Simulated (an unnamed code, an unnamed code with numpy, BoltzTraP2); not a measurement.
# Strain and the band edges of KScS2 (invented, CuAu-ordered zincblende type), part 2 of 2

Wanted: volume and shear deformation potentials of KScS2 (invented, CuAu-ordered zincblende type), with elastic constants from the same runs. The cell was relaxed beforehand at this level; its volume lies 14.3 % under that of the starting entry.

unnamed code; DFT PBE, scalar-relativistic, plane waves, PAW.

So far. Step 5 (Strained cell: uniform, -0.5 %): The pressure is 0.49 GPa.

### Step 8. Strained cell: along z, +0.5 %

A stretch along z gives the potentials and stresses for that axis.

The cell differs from the one that the last finished run ended in (a 4.098 → 4.119 Å, c 7.320 → 7.357 Å).

File input.yaml:

```yaml
crystal:
  lattice:
    - [4.118840177, 0.0, 0.0]
    - [0.0, 4.118840177, 0.0]
    - [0.0, 0.0, 7.3565841497]
  atoms:
    - { symbol: K, position: [0.0, 0.0, 0.0] }
    - { symbol: Sc, position: [0.5, 0.5, 0.5] }
    - { symbol: S, position: [0.0, 0.5, 0.3140126202] }
    - { symbol: S, position: [0.5, 0.0, 0.6859873798] }
kpoints:
  mp_grid: { grid: [4, 4, 4] }
hamiltonian:
  xc: pbe
scf:
  occupations: { method: gaussian, width: 0.01 }
  n_extra_bands: 8
output:
  forces: true
  stress: true
  eigenvalues: true
  eigenstates: { kpoints: [[0.5, 0.5, 0.5], [0.0, 0.0, 0.5], [0.0, 0.0, 0.0]] }
  write_potential: true
  volumetric_format: npy
relax:
  adjacent_minimum: "off"
  f_tol: 0.002
  max_steps: 30
```

On the command line:

```
dft run input.yaml --threads 2 --pin off --max-ram 5120MiB --backend cpu --events-out ev --progress --plain --runs-dir out
```

Numbers of over 12 decimals in the logs are rounded to 6 here.

Log:

```text
[...]
Crystal: 4 atoms, lattice volume = 124.803 Å³
Basis set: ecut = 420 eV, 2433 PW (Γ), exchange–correlation on 60×60×100 points (8 copies of the dense FFT grid, shifted against one another)
Bands: 24, of which v1, the nominal top of the filled ones, is band 16 counted from 1 (15 counted from 0)
Symmetry: 8 space group operations
[...]
k-point 17: bands = [... 12 lower, 1.3538, 2.1198, 2.1198, 2.3115, 5.4195, 5.4195, 6.2330, 6.2408, ... 4 higher]
--- Relaxed structure (2 steps of the walk, 2 accepted, 0 SCFs on fresh bases) ---
  F+E_penalty+E_count = -5483.95050162 eV   max|allowed force component| = 1.883e-3 eV/Å
  atoms:
    - { symbol: K, position: [0, 0.0, 0] }
    - { symbol: Sc, position: [0.5, 0.5, 0.5] }
    - { symbol: S, position: [0, 0.5, 0.314343] }
    - { symbol: S, position: [0.5, 0.0, 0.685657] }
[key lines of the parts left out:]
SCF converged after 5 iterations
Free energy (F): -5483.950502 eV
Fermi energy:    4.113506 eV
P = ⅓ Tr σ = -0.1679 GPa (-1.679 kbar)
```

The job ended after 3.6 s (2 threads of Intel Xeon Platinum 8488C (Sapphire Rapids), shared host; peak memory 0.42 GiB).

From the run's Fermi level; bands 1 to 16 are filled. Levels at the listed points:

```csv
k1,k2,k3,band 14 (eV),band 15 (eV),band 16 (eV),band 17 (eV),band 18 (eV),band 19 (eV)
0.5,0.5,0.5,-1.994,-1.994,-1.802,1.306,1.306,2.119
0,0,0.5,-2.607,-1.324,-1.324,1.77,2.058,2.219
0,0,0,-2.543,-1.306,-1.306,1.892,1.945,2.056
```

### Step 9. Strained cell: along z, -0.5 %

The opposite sign, so that central differences cancel the even orders.

The cell differs from the one that the last finished run ended in (c 7.357 → 7.283 Å).

input.yaml: that of step 8 with these lines changed.

```diff
@@ -4,3 +4,3 @@
     - [0.0, 4.118840177, 0.0]
-    - [0.0, 0.0, 7.3565841497]
+    - [0.0, 0.0, 7.2833843074]
   atoms:
```

Log:

```text
[...]
Crystal: 4 atoms, lattice volume = 123.561 Å³
Basis set: ecut = 420 eV, 2393 PW (Γ), exchange–correlation on 60×60×100 points (8 copies of the dense FFT grid, shifted against one another)
Bands: 24, of which v1, the nominal top of the filled ones, is band 16 counted from 1 (15 counted from 0)
Symmetry: 8 space group operations
[...]
k-point 17: bands = [... 12 lower, 1.4028, 2.1871, 2.1871, 2.3692, 5.4782, 5.4782, 6.2954, 6.3000, ... 4 higher]
--- Relaxed structure (3 steps of the walk, 3 accepted, 0 SCFs on fresh bases) ---
  F+E_penalty+E_count = -5483.95049674 eV   max|allowed force component| = 1.674e-5 eV/Å
  atoms:
    - { symbol: K, position: [0, 0.0, 0] }
    - { symbol: Sc, position: [0.5, 0.5, 0.500000] }
    - { symbol: S, position: [0, 0.5, 0.313656] }
    - { symbol: S, position: [0.5, 0.0, 0.686344] }
[key lines of the parts left out:]
SCF converged after 4 iterations
Free energy (F): -5483.950497 eV
Fermi energy:    4.166173 eV
P = ⅓ Tr σ = 0.1848 GPa (1.848 kbar)
```

It took 5.3 s on 2 threads; peak memory 0.43 GiB; 10 s of CPU time.

From the run's Fermi level; bands 1 to 16 are filled. Levels at the listed points:

```csv
k1,k2,k3,band 14 (eV),band 15 (eV),band 16 (eV),band 17 (eV),band 18 (eV),band 19 (eV)
0.5,0.5,0.5,-1.979,-1.979,-1.797,1.312,1.312,2.129
0,0,0.5,-2.612,-1.331,-1.331,1.786,2.072,2.288
0,0,0,-2.533,-1.312,-1.312,1.915,2.018,2.071
```

### Step 10. Deformation potentials

Levels of different cells share no zero. Differences between bands need none; single edges are taken against the potential at the nuclei and a deep semicore band.

This step: DFT PBE, scalar-relativistic, plane waves, PAW (unnamed code with numpy post-processing).

Numbers from this step:

```yaml
modulus_for_uniform_scaling_voigt: 31.5 GPa
conduction_volume_potential: 2.103 eV, from the deepest semicore band
valence_volume_potential: 2.63 eV, from the deepest semicore band
longitudinal_constants: 50.4, 50.4, 55.9 GPa, along x, y and z of the run's Cartesian frame, ions relaxed
effective_acoustic_potentials: 2.21, 3.89 eV, electrons and holes, as the scattering model takes them: the volume part, with a shear part where a uniaxial potential or b and d were obtained; below cubic symmetry the r.m.s. over the strain directions that were run, each counted once
bulk_modulus: 30.6 GPa
volume_deformation_potential_of_the_gap: -0.527 eV, dE_gap/dlnV
pressure_coefficient_of_the_gap: 11.8 meV/GPa
```

Central differences at +-0.005; hydro per unit volume strain; mean over a degenerate set; potential at the nuclei: smooth potential under a Gaussian of 0.2 Å, mean over atoms; neither reference gives absolute potentials. Deformation, by row:

```csv
strain,band,point,kx (Å⁻¹),ky (Å⁻¹),kz (Å⁻¹),"dE/d(strain), from the electrostatic potential at the nuclei (eV)",the same from the deepest semicore band (eV),lowest branch less the mean (eV),highest branch less the mean (eV)
hydro,conduction,A,-0.763,-0.763,-0.429,1.47,2.103,0,0
hydro,conduction,Z,0,0,-0.429,1.016,1.65,-,-
hydro,valence,Γ,0,0,0,1.997,2.63,0,0
xx,conduction,A,-0.763,-0.763,-0.429,0.665,1.922,-0.487,0.487
xx,conduction,Z,0,0,-0.429,0.53,1.787,-,-
xx,valence,Γ,0,0,0,0.846,2.103,-3.574,3.574
zz,conduction,A,-0.763,-0.763,-0.429,3.085,2.413,0,0
zz,conduction,Z,0,0,-0.429,2.036,1.364,-,-
zz,valence,Γ,0,0,0,4.291,3.62,0,0
```

One per cent more volume, by uniform scaling, moves the gap of 2.62 eV by -5 meV.

### Step 11. Results

* modulus for uniform scaling (Voigt): 31.5 GPa
* conduction volume potential: 2.103 eV, from the deepest semicore band
* valence volume potential: 2.63 eV, from the deepest semicore band
* longitudinal constants: 50.4, 50.4, 55.9 GPa, along x, y and z of the run's Cartesian frame, ions relaxed
* effective acoustic potentials: 2.21, 3.89 eV, electrons and holes, as the scattering model takes them: the volume part, with a shear part where a uniaxial potential or b and d were obtained; below cubic symmetry the r.m.s. over the strain directions that were run, each counted once
* bulk modulus: 30.6 GPa
* volume deformation potential of the gap: -0.527 eV, dE_gap/dlnV
* pressure coefficient of the gap: 11.8 meV/GPa

The gap changes by -0.53 eV per unit of uniform volume strain, and by 12 meV per GPa of hydrostatic pressure. Uniform shrinking of the cell opens the gap. Pressure strains the axes unevenly, so the pressure coefficient follows from the strain along each axis and is not the volume potential over the bulk modulus. Differences between bands need no reference. Shifts of a single edge depend on the reference, and neither one used here is absolute. The structure was built on a prototype and is not known to exist; its stability against other structures was not tested. Below cubic symmetry pressure strains the axes unequally, so the pressure coefficient is built from the potentials along the axes and differs from −a/B.

[Launcher and loader lines and one remark on files are left out of these logs.]

[Logs are printed without paths, hosts, clocks, repeated set-up lines and the standing remarks that a program may print on its own settings, such as how far it seeks lower states.]

[Hosts, paths, dates, database ids (printed as entryN), source tags and the programs' standing remarks are cut or masked in the printed files.]
